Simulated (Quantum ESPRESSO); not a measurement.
## Collinear magnetic orders of DyN with Quantum ESPRESSO

Does DyN prefer parallel or opposed moments, or none?

Main program and level: Quantum ESPRESSO 7.5; LDA with U = 3.6 eV on Dy f (atomic projectors); plane waves with SSSP 1.3 efficiency PBE potentials, no spin-orbit coupling.

### 1. The structure

The structure is cubic, space group Fm-3m (No. 225). Conventional cell: a = 4.905 Å, b = 4.905 Å, c = 4.905 Å, α = 90.00°, β = 90.00°, γ = 90.00°. Dy has 6 N at 2.45 Å nearest. N has 6 Dy at 2.45 Å nearest. Farther neighbours and most contacts between anions are not listed.

The cell comes from the Crystallography Open Database.

### 2. Run 1, typed as ferro +

The signs are those of the starting moments on the seeded atoms, the atoms that are given a moment.

File pw.in:

```
&CONTROL
  calculation = 'scf'
  prefix = 'pwscf'
  outdir = './tmp'
  pseudo_dir = './pseudo'
  disk_io = 'nowf'
/
&SYSTEM
  ibrav = 0
  celldm(1) = 8
  nat = 2
  ntyp = 2
  ecutwfc = 60
  ecutrho = 480
  nbnd = 22
  input_dft = 'pz'
  occupations = 'smearing'
  smearing = 'fd'
  degauss = 0.00734986
  nspin = 2
  starting_magnetization(1) = 0.25
  starting_magnetization(2) = 0
/
&ELECTRONS
  conv_thr = 4d-09
  electron_maxstep = 150
  mixing_beta = 0.3
/
ATOMIC_SPECIES
Dy    162.5000 Dy.paw.z_20.atompaw.wentzcovitch.v1.2.upf
N      14.0070 N.pbe-n-radius_5.UPF
CELL_PARAMETERS alat
   0.0000000000000    0.5793191650806    0.5793191650806
   0.5793191650806    0.0000000000000    0.5793191650806
   0.5793191650806    0.5793191650806    0.0000000000000
ATOMIC_POSITIONS crystal
Dy      0.0000000000    0.0000000000    0.0000000000
N       0.5000000000    0.5000000000    0.5000000000
K_POINTS automatic
8 8 8 0 0 0
HUBBARD {atomic}
U Dy-4f 3.6000
```

On the command line:

```
> OMP_NUM_THREADS=1 mpirun -n 2 pw.x -nk 2 -in pw.in > pw.out
```

The log of the run:

```text
Program PWSCF v.7.5 starts

     file Dy.paw.z_20.atompaw.wentzcovitch.v1.2.upf: wavefunction(s)  6S 0P 5D 0D 4F 0F renormalized

     IMPORTANT: XC functional enforced from input :
     Exchange-correlation= PZ
                           (   1   1   0   0   0   0   0)
     Any further DFT definition will be discarded
     Please, verify this is what you really want

     Message from routine setup:
     using ibrav=0 with symmetry is DISCOURAGED, use correct ibrav instead

     K-points division:     npool     =       2
     Subspace diagonalization in iterative solution of the eigenvalue problem:

     G-vector sticks info
     --------------------
     sticks:   dense  smooth     PW     G-vecs:    dense   smooth      PW
     Sum        1417     703    211                35557    12387    2109

     Using Slab Decomposition

     bravais-lattice index     =            0
     lattice parameter (alat)  =       8.0000  a.u.
     unit-cell volume          =     199.0919 (a.u.)^3
     number of atoms/cell      =            2
     number of atomic types    =            2
     number of electrons       =        25.00
     number of Kohn-Sham states=           22
     kinetic-energy cutoff     =      60.0000  Ry
     charge density cutoff     =     480.0000  Ry
     scf convergence threshold =      4.0E-09
     mixing beta               =       0.3000
     number of iterations used =            8  plain     mixing
     Exchange-correlation= PZ
                           (   1   1   0   0   0   0   0)
     Hubbard projectors: atomic
     Hubbard parameters of DFT+U (Dudarev formulation) in eV:
     U(Dy-4f) =  3.6000

     Internal variables: lda_plus_u =T, lda_plus_u_kind = 0

     Internal variables: orbital_resolved =F, hub_pot_fix =F, apply_U = F

     celldm(1)=   8.000000  celldm(2)=   0.000000  celldm(3)=   0.000000
     celldm(4)=   0.000000  celldm(5)=   0.000000  celldm(6)=   0.000000

     crystal axes: (cart. coord. in units of alat)
               a(1) = (   0.000000   0.579319   0.579319 )
               a(2) = (   0.579319   0.000000   0.579319 )
               a(3) = (   0.579319   0.579319   0.000000 )

     reciprocal axes: (cart. coord. in units 2 pi/alat)
               b(1) = ( -0.863082  0.863082  0.863082 )
               b(2) = (  0.863082 -0.863082  0.863082 )
               b(3) = (  0.863082  0.863082 -0.863082 )

     PseudoPot. # 1 for Dy read from file:
     Dy.paw.z_20.atompaw.wentzcovitch.v1.2.upf
     Pseudo is Projector augmented-wave + core cor, Zval = 20.0
     Generated using ATOMPAW code
     Shape of augmentation charge: BESSEL
     Using radial grid of 1112 points,  8 beta functions with:
                l(1) =   0
                l(2) =   0
                l(3) =   1
                l(4) =   1
                l(5) =   2
                l(6) =   2
                l(7) =   3
                l(8) =   3
     Q(r) pseudized with 0 coefficients

     PseudoPot. # 2 for N  read from file:
     N.pbe-n-radius_5.UPF
     Pseudo is Ultrasoft + core correction, Zval =  5.0
     Generated using "atomic" code by A. Dal Corso  v.5.1
     Using radial grid of 1085 points,  4 beta functions with:
                l(1) =   0
                l(2) =   0
                l(3) =   1
                l(4) =   1
     Q(r) pseudized with 0 coefficients

     atomic species   valence    mass     pseudopotential
     Dy               20.00   162.50000     Dy( 1.00)
     N                 5.00    14.00700     N ( 1.00)

     Starting magnetic structure
     atomic species   magnetization
     Dy              0.250
     N               0.000

     48 Sym. Ops., with inversion, found

   Cartesian axes

     site n.     atom                  positions (alat units)
         1        Dy     tau(   1) = (   0.0000000   0.0000000   0.0000000  )
         2        N      tau(   2) = (   0.5793192   0.5793192   0.5793192  )

     number of k points=    29  Fermi-Dirac smearing, width (Ry)=  0.0073
                       cart. coord. in units 2pi/alat
        k(    1) = (   0.0000000   0.0000000   0.0000000), wk =   0.0019531
        k(    2) = (   0.1078853   0.1078853  -0.1078853), wk =   0.0156250
        k(    3) = (   0.2157705   0.2157705  -0.2157705), wk =   0.0156250
        k(    4) = (   0.3236558   0.3236558  -0.3236558), wk =   0.0156250
        k(    5) = (  -0.4315410  -0.4315410   0.4315410), wk =   0.0078125
        [... 24 further k-points ...]

     Dense  grid:    35557 G-vectors     FFT dimensions: (  45,  45,  45)

     Smooth grid:    12387 G-vectors     FFT dimensions: (  36,  36,  36)

     Generating pointlists ...
     new r_m :   0.2390 (alat units)  1.9118 (a.u.) for type    1
     new r_m :   0.2390 (alat units)  1.9118 (a.u.) for type    2

     Initial potential from superposition of free atoms

     starting charge      24.9962, renormalised to      25.0000

     STARTING HUBBARD OCCUPATIONS:

     =================== HUBBARD OCCUPATIONS ===================
     ------------------------ ATOM    1 ------------------------
     Tr[ns(  1)] (up, down, total) =   7.00000  2.00000  9.00000
     Atomic magnetic moment for atom   1 =   5.00000
     [... lines left out ...]
     Number of occupied Hubbard levels =    9.0000

     Atomic wfc used for Hubbard projectors are NOT orthogonalized

     Starting wfcs are   36 randomized atomic wfcs
     Checking if some PAW data can be deallocated...

     Self-consistent Calculation

     iteration #  1     ecut=    60.00 Ry     beta= 0.30
     Davidson diagonalization with overlap
     ethr =  1.00E-02,  avg # of iterations =  5.5

     =================== HUBBARD OCCUPATIONS ===================
     ------------------------ ATOM    1 ------------------------
     Tr[ns(  1)] (up, down, total) =   6.99223  1.89320  8.88543
     Atomic magnetic moment for atom   1 =   5.09903
     [... lines left out ...]
     Number of occupied Hubbard levels =    8.8854

     total energy              =    -781.56377959 Ry
     estimated scf accuracy    <       0.71875854 Ry

     total magnetization       =     5.22 Bohr mag/cell
     absolute magnetization    =     5.31 Bohr mag/cell

     iteration #  2     ecut=    60.00 Ry     beta= 0.30
     Davidson diagonalization with overlap
     ethr =  2.88E-03,  avg # of iterations =  1.9

     total energy              =    -781.46209609 Ry
     estimated scf accuracy    <       1.13946263 Ry

     total magnetization       =     4.26 Bohr mag/cell
     absolute magnetization    =     4.26 Bohr mag/cell

     iteration #  3     ecut=    60.00 Ry     beta= 0.30
     Davidson diagonalization with overlap
     ethr =  2.88E-03,  avg # of iterations =  1.0

     total energy              =    -781.74530175 Ry
     estimated scf accuracy    <       0.35666161 Ry

     total magnetization       =     5.40 Bohr mag/cell
     absolute magnetization    =     5.48 Bohr mag/cell

     [... further iterations left out ...]

     iteration # 14     ecut=    60.00 Ry     beta= 0.30
     Davidson diagonalization with overlap
     ethr =  6.11E-09,  avg # of iterations =  2.0

     total energy              =    -781.82143711 Ry
     estimated scf accuracy    <       0.00000131 Ry

     total magnetization       =     5.03 Bohr mag/cell
     absolute magnetization    =     5.03 Bohr mag/cell

     iteration # 15     ecut=    60.00 Ry     beta= 0.30
     Davidson diagonalization with overlap
     ethr =  5.24E-09,  avg # of iterations =  1.0

     total energy              =    -781.82143726 Ry
     estimated scf accuracy    <       0.00000024 Ry

     total magnetization       =     5.03 Bohr mag/cell
     absolute magnetization    =     5.03 Bohr mag/cell

     iteration # 16     ecut=    60.00 Ry     beta= 0.30
     Davidson diagonalization with overlap
     ethr =  9.71E-10,  avg # of iterations =  1.7

     total energy              =    -781.82143730 Ry
     estimated scf accuracy    <          4.5E-09 Ry

     total magnetization       =     5.03 Bohr mag/cell
     absolute magnetization    =     5.03 Bohr mag/cell

     iteration # 17     ecut=    60.00 Ry     beta= 0.30
     Davidson diagonalization with overlap
     ethr =  1.81E-11,  avg # of iterations =  4.1

     Magnetic moment per site  (integrated on atomic sphere of radius R)
     atom   1 (R=0.239)  charge= 16.5205  magn=  4.8974
     atom   2 (R=0.239)  charge=  5.2050  magn=  0.0625

     End of self-consistent calculation

     =================== HUBBARD OCCUPATIONS ===================
     ------------------------ ATOM    1 ------------------------
     Tr[ns(  1)] (up, down, total) =   6.99748  2.14011  9.13759
     Atomic magnetic moment for atom   1 =   4.85737
     [... lines left out ...]
     Number of occupied Hubbard levels =    9.1376

     [... lines left out ...]
     the Fermi energy is    15.1417 ev

!    total energy              =    -781.82143730 Ry
     estimated scf accuracy    <          1.1E-09 Ry
     smearing contrib. (-TS)   =      -0.01461220 Ry
     internal energy E=F+TS    =    -781.80682510 Ry

     The total energy is F=E-TS. E is the sum of the following terms:
     one-electron contribution =    -132.54326290 Ry
     hartree contribution      =      81.94715990 Ry
     xc contribution           =     -33.13893870 Ry
     ewald contribution        =    -233.73481850 Ry
     Hubbard energy            =       0.13455710 Ry
     one-center paw contrib.   =    -464.47152200 Ry

     total magnetization       =     5.03 Bohr mag/cell
     absolute magnetization    =     5.03 Bohr mag/cell

     convergence has been achieved in  17 iterations

=------------------------------------------------------------------------------=
   JOB DONE.
=------------------------------------------------------------------------------=
```

Wall time 38 s (2 MPI ranks of Arm Neoverse V2, shared host); peak memory 0.52 GiB.

Spin moment in the atom's sphere by atom:

| atom | spin moment in the atom's sphere (μB) |
| --- | --- |
| Dy1 | 4.90 |
| N2 | 0.06 |

Read from the output:

```yaml
smearing_term_ts: 0.1988 eV
magnetization: 5.028 μB
absolute_magnetization: 5.035 μB
final_state: ferromagnetic
```

(Part 1 of 3 ends here.)

[Logs and program files are shortened in this print: banners, set-up blocks, solver, clock and traceback lines can be left out without a mark of their own.]

[Logs are printed without paths, hosts, clocks, repeated set-up lines and the standing remarks that a program may print on its own settings, such as how far it seeks lower states.]

[Hosts, paths, dates, database ids (printed as entryN), source tags and the programs' standing remarks are cut or masked in the printed files.]

[Where a cell is said to come from a database of computed structures, the database is the Materials Project.]
